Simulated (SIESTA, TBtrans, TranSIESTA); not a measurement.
# Transport through K chain with one bond drawn out by 0.3 Å, first of a series

How does the conductance change along a series of junctions, the first being K chain with one bond drawn out by 0.3 Å? The current runs along the third cell vector; the first and last atoms are layers of the leads.

Main program and level: SIESTA 5.4.2, TranSIESTA 5.4.2 and TBtrans 5.4.2; LDA, numerical atomic orbitals (DZP), PseudoDojo norm-conserving files converted to PSML; Green functions with half-infinite leads, in the first sound run; inputs show where later runs differ.

## 1. The structure

The cell holds 8 atoms: 8 K. Its edges and angles: a = 9.000 Å, b = 9.000 Å, c = 33.100 Å, α = 90.0°, β = 90.0°, γ = 90.0°. Regions: left electrode layer, 2 atoms (2 K); scattering region, 4 atoms (4 K); right electrode layer, 2 atoms (2 K). Vacuum lies along a and b. The structure's axis is c.

As a file:

```xyz
8
Lattice="9.0000 0.0000 0.0000 0.0000 9.0000 0.0000 0.0000 0.0000 33.1000" Properties=species:S:1:pos:R:3
K     4.5000    4.5000    2.0500
K     4.5000    4.5000    6.1500
K     4.5000    4.5000   10.2500
K     4.5000    4.5000   14.3500
K     4.5000    4.5000   18.7500
K     4.5000    4.5000   22.8500
K     4.5000    4.5000   26.9500
K     4.5000    4.5000   31.0500
```

## 2. The electrode

First the electrode alone: a periodic run of one principal layer, saved for the self-energies. Its Fermi level is the reference for all that follows.

File ELEC.fdf:

```
SystemLabel ELEC
NumberOfAtoms 2
NumberOfSpecies 1
%block ChemicalSpeciesLabel
  1 19 K
%endblock ChemicalSpeciesLabel
LatticeConstant 1.0 Ang
%block LatticeVectors
  9.000000 0.000000 0.000000
  0.000000 9.000000 0.000000
  0.000000 0.000000 8.200000
%endblock LatticeVectors
AtomicCoordinatesFormat Ang
%block AtomicCoordinatesAndAtomicSpecies
  4.500000 4.500000 2.050000 1
  4.500000 4.500000 6.150000 1
%endblock AtomicCoordinatesAndAtomicSpecies
XC.Functional LDA
XC.Authors PW92
PAO.BasisSize DZP
PAO.EnergyShift 0.01 Ry
PAO.SplitNorm 0.15
Mesh.Cutoff 300 Ry
ElectronicTemperature 300 K
Spin non-polarized
MaxSCFIterations 200
SCF.MustConverge true
SCF.DM.Tolerance 0.0001
SCF.H.Tolerance 0.001 eV
SCF.Mixer.Method Pulay
SCF.Mixer.Weight 0.1
SCF.Mixer.History 10
WriteMullikenPop 1
%block kgrid.MonkhorstPack
  1 0 0 0.0
  0 1 0 0.0
  0 0 38 0.0
%endblock kgrid.MonkhorstPack
Diag.ParallelOverK true
TS.HS.Save true
TS.DE.Save true
```

Command:

```bash
> OMP_NUM_THREADS=1 mpirun -n 4 siesta ELEC.fdf > s0.lead.out
```

The program printed:

```text
[set-up: chosen lines alone; mixer, timer, moment and ruler lines and repeats of a warning are left out throughout]
                           *  WELCOME TO SIESTA  *
reinit: Reading from file ELEC.fdf
reinit: System Label: ELEC
Semicore shell(s) with  8 electrons included in the valence for K
%block PAO.Basis                 # Define Basis set
# WARNING: This information might be incomplete!
K                     4                    # Species label, number of l-shells
 n=3   0   1                         # n, l, Nzeta
   3.490
   1.000
 n=4   0   2                         # n, l, Nzeta
   9.873      7.610
   1.000      1.000
 n=3   1   1                         # n, l, Nzeta
   4.081
   1.000
 n=4   1   1                         # n, l, Nzeta
   9.873
   1.000
%endblock PAO.Basis
siesta: System type = bulk
initatomlists: Number of atoms, orbitals, and projectors:      2    18    36
redata: Spin configuration                          = none
redata: Mesh Cutoff                                 =   300.0000 Ry
redata: Max. number of SCF Iter                     =      200
Total number of electrons:    18.000000
siesta: k-grid: Number of k-points = 20
Attempting to read DM from file... Failed...
InitMesh: MESH = 96 x 96 x 90 = 829440
InitMesh: Mesh cutoff (required, used) =   300.000   314.456 Ry
[...]
iscf     Eharris(eV)        E_KS(eV)     FreeEng(eV)     dDmax    Ef(eV) dHmax(eV)
   scf:    1    -1626.772840    -1625.577251    -1625.580702  0.753532 -2.253045  1.763139
   scf:    2    -1625.606254    -1625.591861    -1625.595315  0.012120 -2.273415  1.531267
   scf:    3    -1625.672470    -1625.636202    -1625.639674  0.075385 -2.403975  0.036271
   scf:    4    -1625.635572    -1625.635968    -1625.639443  0.009457 -2.399470  0.158788
   scf:    5    -1625.636622    -1625.636328    -1625.639802  0.007534 -2.377367  0.003350
   scf:    6    -1625.636328    -1625.636328    -1625.639802  0.000206 -2.376667  0.001900
mix: Pulay -- inversion failed, > SVD [rank/size] 3 / 5
   scf:    7    -1625.636328    -1625.636328    -1625.639802  0.000088 -2.376944  0.000030
SCF Convergence by DM+H criterion
max |DM_out - DM_in|         :     0.0000884192
max |H_out - H_in|      (eV) :     0.0000302068
SCF cycle converged after 7 iterations
[...]
siesta: E_KS(eV) =            -1625.6363
[...]
Max    0.000000    constrained
[...]
siesta: Final energy (eV):
siesta:  Band Struct. =    -361.879181
siesta:       Kinetic =     557.408982
siesta:       Hartree =     897.727166
siesta:         Edftu =       0.000000
siesta:       Eso     =       0.000000
siesta:    Ext. field =       0.000000
siesta:         Exch. =    -299.598934
siesta:         Corr. =     -35.170710
siesta:     Bulk bias =       0.000000
siesta:   Exch.-corr. =    -334.769644
siesta:  Ion-electron =   -2399.680153
siesta:       Ion-ion =    -346.322679
siesta:       Ekinion =       0.000000
siesta: D3 dispersion =       0.000000
siesta:         Total =   -1625.636328
siesta:         Fermi =      -2.376944
[...]
WARNING: BASIS_ENTHALPY and BASIS_HARRIS_ENTHALPY files are deprecated. They will be removed in future releases.
[...]
Mulliken Atomic Populations:
Atom #   charge [q] valence [e]  Species
     1     0.000000    9.000000  K
     2    -0.000000    9.000000  K
--------------------
 Total     0.000000
[...]
Job completed
Job completed
```

Elapsed: 2.3 s, on 4 MPI ranks of Arm Neoverse V2, shared host; peak memory 0.76 GiB.

This step gave:

```
free energy                                    : -1625.6398 eV
Fermi energy                                   : -2.377 eV
orbitals                                       : 18
largest coupling past the next principal layer : 0 eV
```

SIESTA lists orbital radii in bohr. The longest on the lead's atoms, 9.87 bohr, is 5.22 Å, so two such orbitals overlap up to 10.45 Å; the nearest atoms of layers two apart are 12.30 Å apart. The projectors of the pseudopotentials let the Hamiltonian reach a little farther than the overlap.

The open system couples each principal layer to its neighbours alone. The stored Hamiltonian has no element past the next layer.

## 3. The junction at zero bias, case stretch 0.3 Å

This step: LDA, numerical atomic orbitals (DZP), PseudoDojo norm-conserving files converted to PSML; open system by non-equilibrium Green functions (TranSIESTA 5.4.2).

The scattering region is made self-consistent with the leads attached; the density comes from a contour in the complex plane, and the charge is free to flow in or out.

File DEV.fdf:

```
SystemLabel DEV
NumberOfAtoms 8
NumberOfSpecies 1
%block ChemicalSpeciesLabel
  1 19 K
%endblock ChemicalSpeciesLabel
LatticeConstant 1.0 Ang
%block LatticeVectors
  9.000000 0.000000 0.000000
  0.000000 9.000000 0.000000
  0.000000 0.000000 33.100000
%endblock LatticeVectors
AtomicCoordinatesFormat Ang
%block AtomicCoordinatesAndAtomicSpecies
  4.500000 4.500000 2.050000 1
  4.500000 4.500000 6.150000 1
  4.500000 4.500000 10.250000 1
  4.500000 4.500000 14.350000 1
  4.500000 4.500000 18.750000 1
  4.500000 4.500000 22.850000 1
  4.500000 4.500000 26.950000 1
  4.500000 4.500000 31.050000 1
%endblock AtomicCoordinatesAndAtomicSpecies
XC.Functional LDA
XC.Authors PW92
PAO.BasisSize DZP
PAO.EnergyShift 0.01 Ry
PAO.SplitNorm 0.15
Mesh.Cutoff 300 Ry
ElectronicTemperature 300 K
Spin non-polarized
MaxSCFIterations 200
SCF.MustConverge true
SCF.DM.Tolerance 0.002
SCF.H.Tolerance 0.03 eV
TS.SCF.DM.Tolerance 0.0001
TS.SCF.H.Tolerance 2.205e-04 Ry
SCF.Mixer.Method Pulay
SCF.Mixer.Weight 0.1
SCF.Mixer.History 10
WriteMullikenPop 1
%block kgrid.MonkhorstPack
  1 0 0 0.0
  0 1 0 0.0
  0 0 5 0.0
%endblock kgrid.MonkhorstPack
%block TS.Elecs
  Left
  Right
%endblock TS.Elecs
%block TS.Elec.Left
  HS ELEC.TSHS
  DM-init bulk
  chemical-potential Left
  semi-inf-direction -A3
  electrode-position 1
  bulk true
  Eta 0.0001 eV
  Out-of-core true
  tbt.Out-of-core false
%endblock TS.Elec.Left
%block TS.Elec.Right
  HS ELEC.TSHS
  DM-init bulk
  chemical-potential Right
  semi-inf-direction +A3
  electrode-position end -1
  bulk true
  Eta 0.0001 eV
  Out-of-core true
  tbt.Out-of-core false
%endblock TS.Elec.Right
%block TS.ChemPots
  Left
  Right
%endblock TS.ChemPots
%block TS.ChemPot.Left
  mu V/2
  contour.eq
    begin
      C-Left
      T-Left
    end
%endblock TS.ChemPot.Left
%block TS.Contour.C-Left
  part circle
  from -60.0 eV + V/2 to -10 kT + V/2
  points 40
  method g-legendre
%endblock TS.Contour.C-Left
%block TS.Contour.T-Left
  part tail
  from prev to inf
  points 10
  method g-fermi
%endblock TS.Contour.T-Left
%block TS.ChemPot.Right
  mu -V/2
  contour.eq
    begin
      C-Right
      T-Right
    end
%endblock TS.ChemPot.Right
%block TS.Contour.C-Right
  part circle
  from -60.0 eV - V/2 to -10 kT - V/2
  points 40
  method g-legendre
%endblock TS.Contour.C-Right
%block TS.Contour.T-Right
  part tail
  from prev to inf
  points 10
  method g-fermi
%endblock TS.Contour.T-Right
TS.Elecs.Neglect.Principal true
TS.Contours.Eq.Pole 2.5 eV
%block TS.Contours.nEq
  neq
%endblock TS.Contours.nEq
%block TS.Contour.nEq.neq
  part line
  from -|V|/2 - 5 kT to |V|/2 + 5 kT
  delta 0.02 eV
  method mid-rule
%endblock TS.Contour.nEq.neq
SaveElectrostaticPotential true
DM.UseSaveDM true
SolutionMethod transiesta
TS.Voltage 0 eV
TS.SCF.dQ.Converge false
TS.Contours.nEq.Eta 0.005 eV
```

Command:

```bash
> OMP_NUM_THREADS=1 mpirun -n 4 siesta DEV.fdf > s0.scf0.out
```

The program printed:

```text
[set-up: chosen lines alone; mixer, timer, moment and ruler lines and repeats of a warning are left out throughout]
                           *  WELCOME TO SIESTA  *
reinit: Reading from file DEV.fdf
reinit: System Label: DEV
Semicore shell(s) with  8 electrons included in the valence for K
# WARNING: This information might be incomplete!
siesta: System type = bulk
initatomlists: Number of atoms, orbitals, and projectors:      8    72   144
redata: Spin configuration                          = none
redata: Mesh Cutoff                                 =   300.0000 Ry
redata: Max. number of SCF Iter                     =      200
Total number of electrons:    72.000000
siesta: k-grid: Number of k-points = 3
ts: Voltage                                         =    0.0000 Volts
ts: Electronic temperature                          =  300.000000 K
ts: Solution method                                 =    BTD
ts:           >> Electrodes <<
ts: >> Left
ts:   Semi-infinite direction for electrode         = negative wrt. E3
ts:   Chemical shift                                =    0.000000 eV
ts:   Electronic temperature                        =  300.000000 K
ts:   Bulk H, S in electrode region                 =    T
ts: >> Right
ts:   Semi-infinite direction for electrode         = positive wrt. E3
ts:   Chemical shift                                =    0.000000 eV
ts:   Electronic temperature                        =  300.000000 K
ts:   Bulk H, S in electrode region                 =    T
ts:            >> Residual contour <<
ts:    Number of poles                              =   16
ts:          >> Equilibrium contour <<
 Left principal cell is perfect!
 Right principal cell is perfect!
Attempting to read DM, EDM from TSDE file... Failed...
Attempting to read DM from file... Failed...
transiesta: Initialization run using siesta
InitMesh: MESH = 96 x 96 x 360 = 3317760
InitMesh: Mesh cutoff (required, used) =   300.000   314.456 Ry
[...]
iscf     Eharris(eV)        E_KS(eV)     FreeEng(eV)     dDmax    Ef(eV) dHmax(eV)
   scf:    1    -6507.234605    -6502.293997    -6502.309888  0.764098 -2.253068  1.890525
   scf:    2    -6502.410152    -6502.352540    -6502.368504  0.012897 -2.281523  1.612363
   scf:    3    -6502.673222    -6502.527559    -6502.543794  0.073490 -2.445522  0.268560
   scf:    4    -6502.531872    -6502.530016    -6502.546250  0.009512 -2.467608  0.017368
   scf:    5    -6502.530626    -6502.530369    -6502.546544  0.003021 -2.468046  0.028655
   scf:    6    -6502.530184    -6502.530290    -6502.546449  0.002636 -2.458683  0.036397
   scf:    7    -6502.530352    -6502.530377    -6502.546501  0.003343 -2.461136  0.054158
   scf:    8    -6502.530548    -6502.530477    -6502.546619  0.002323 -2.452550  0.001285
   scf:    9    -6502.530473    -6502.530475    -6502.546618  0.000182 -2.451984  0.005637
SCF Convergence by DM+H criterion
max |DM_out - DM_in|         :     0.0001820162
max |H_out - H_in|      (eV) :     0.0056370469
SCF cycle converged after 9 iterations
[...]
*  WELCOME TO TRANSIESTA  *
[...]
transiesta: Initializing bulk DM in electrodes.
[...]
transiesta: Charge distribution, target =     72.00000
Total charge                  [Q]  :     71.99897
Device                        [D]  :     35.74322
Left                          [E1] :    17.73490
Left                 / device [C1] :     0.26043
Right                         [E2] :    17.73490
Right                / device [C2] :     0.26043
Other                         [O]  :      0.26510
Excess charge                [dQ]  : -1.02891E-03
ts-q:         D        E1        C1        E2        C2         dQ
ts-q:    35.751    17.735     0.263    17.735     0.263  0.117E-01
[...]
iscf     Eharris(eV)        E_KS(eV)     FreeEng(eV)     dDmax    Ef(eV) dHmax(eV)
ts-scf:    1    -8082.397423    -8082.329685    -8082.329685  0.002789 -2.451984  0.032871
ts-q:    35.742    17.735     0.262    17.735     0.262  0.570E-03
ts-scf:    2    -8082.255410    -8082.293033    -8082.293033  0.002207 -2.451984  0.013595
ts-q:    35.744    17.735     0.262    17.735     0.262  0.265E-02
ts-scf:    3    -8082.300825    -8082.296853    -8082.296853  0.000620 -2.451984  0.005899
ts-q:    35.743    17.735     0.261    17.735     0.261  0.877E-03
ts-scf:    4    -8082.281549    -8082.289272    -8082.289272  0.000388 -2.451984  0.004350
ts-q:    35.743    17.735     0.261    17.735     0.261  0.304E-03
ts-scf:    5    -8082.279575    -8082.284447    -8082.284447  0.000408 -2.451984  0.001981
ts-q:    35.743    17.735     0.261    17.735     0.261  0.468E-03
ts-scf:    6    -8082.287549    -8082.285992    -8082.285992  0.000198 -2.451984  0.000232
ts-q:    35.743    17.735     0.261    17.735     0.261  0.546E-03
ts-scf:    7    -8082.286623    -8082.286305    -8082.286305  0.000036 -2.451984  0.000167
SCF Convergence by DM+H criterion
max |DM_out - DM_in|         :     0.0000356088
max |H_out - H_in|      (eV) :     0.0001665214
     Q(TS) - Q(dev)          :     0.0005460452
SCF cycle converged after 7 iterations
[...]
siesta: E_KS(eV) =            -6502.5531
[...]
Max    0.082187    constrained
[...]
Max    0.082187    constrained
[...]
transiesta: Charge distribution, target =     72.00000
Total charge                  [Q]  :     72.00055
Device                        [D]  :     35.74329
Left                          [E1] :    17.73490
Left                 / device [C1] :     0.26118
Right                         [E2] :    17.73490
Right                / device [C2] :     0.26118
Other                         [O]  :      0.26510
Excess charge                [dQ]  :  5.46045E-04
[...]
siesta: Final energy (eV):
siesta:  Band Struct. =   -1453.171181
siesta:       Kinetic =    2229.396540
siesta:       Hartree =    3579.487243
siesta:         Edftu =       0.000000
siesta:       Eso     =       0.000000
siesta:    Ext. field =       0.000000
siesta:         Exch. =   -1198.285898
siesta:         Corr. =    -140.667963
siesta:     Bulk bias =       0.000000
siesta:   Exch.-corr. =   -1338.953861
siesta:  Ion-electron =   -9581.453429
siesta:       Ion-ion =   -1391.029626
siesta:       Ekinion =       0.000000
siesta: D3 dispersion =       0.000000
siesta:         Total =   -6502.553132
ts:         E-dN  =       0.000000
ts:     Band Stru =    -726.484479
ts:       Kinetic =    1114.657695
ts:      Ion-elec =  -10046.447756
ts:         Total =   -8082.286305
siesta:         Fermi =      -2.451984
siesta: Atomic forces (eV/Ang):
siesta:      1   -0.000000   -0.000000   -0.000469
siesta:      2   -0.000000   -0.000000   -0.004492
siesta:      3   -0.000000   -0.000000    0.000307
siesta:      4   -0.000000   -0.000000    0.082187
siesta:      5   -0.000000   -0.000000   -0.082187
siesta:      6   -0.000000   -0.000000   -0.000307
siesta:      7   -0.000000   -0.000000    0.004492
siesta:      8   -0.000000   -0.000000    0.000469
siesta: ----------------------------------------
siesta:    Tot   -0.000000   -0.000000    0.000000
[...]
WARNING: BASIS_ENTHALPY and BASIS_HARRIS_ENTHALPY files are deprecated. They will be removed in future releases.
[...]
Mulliken Atomic Populations:
Atom #   charge [q] valence [e]  Species
     1     0.000001    8.999999  K
     2     0.001961    8.998039  K
     3    -0.002511    9.002511  K
     4     0.000276    8.999724  K
     5     0.000276    8.999724  K
     6    -0.002511    9.002511  K
     7     0.001961    8.998039  K
     8     0.000001    8.999999  K
--------------------
 Total    -0.000546
dhscf: Vacuum level (max, mean) =   -0.057762   -0.071864 eV
[...]
Job completed
Job completed
```

Elapsed: 8.3 s, on 4 MPI ranks; peak memory 1.1 GiB.

Numbers from this step:

- orbitals: 72
- excess charge of the open region: 5.46e-4 e

The open region is not held to a fixed charge; it ends 5.5e-4 electron over neutrality, which is small.

(Part 1 of 5 ends here.)

[Logs are printed without paths, hosts, clocks, repeated set-up lines and the standing remarks that a program may print on its own settings, such as how far it seeks lower states.]

[Hosts, paths, dates, database ids (printed as entryN), source tags and the programs' standing remarks are cut or masked in the printed files.]

[The hand estimate by Mott's formula is printed only where it lies within 25 % of the full integral.]
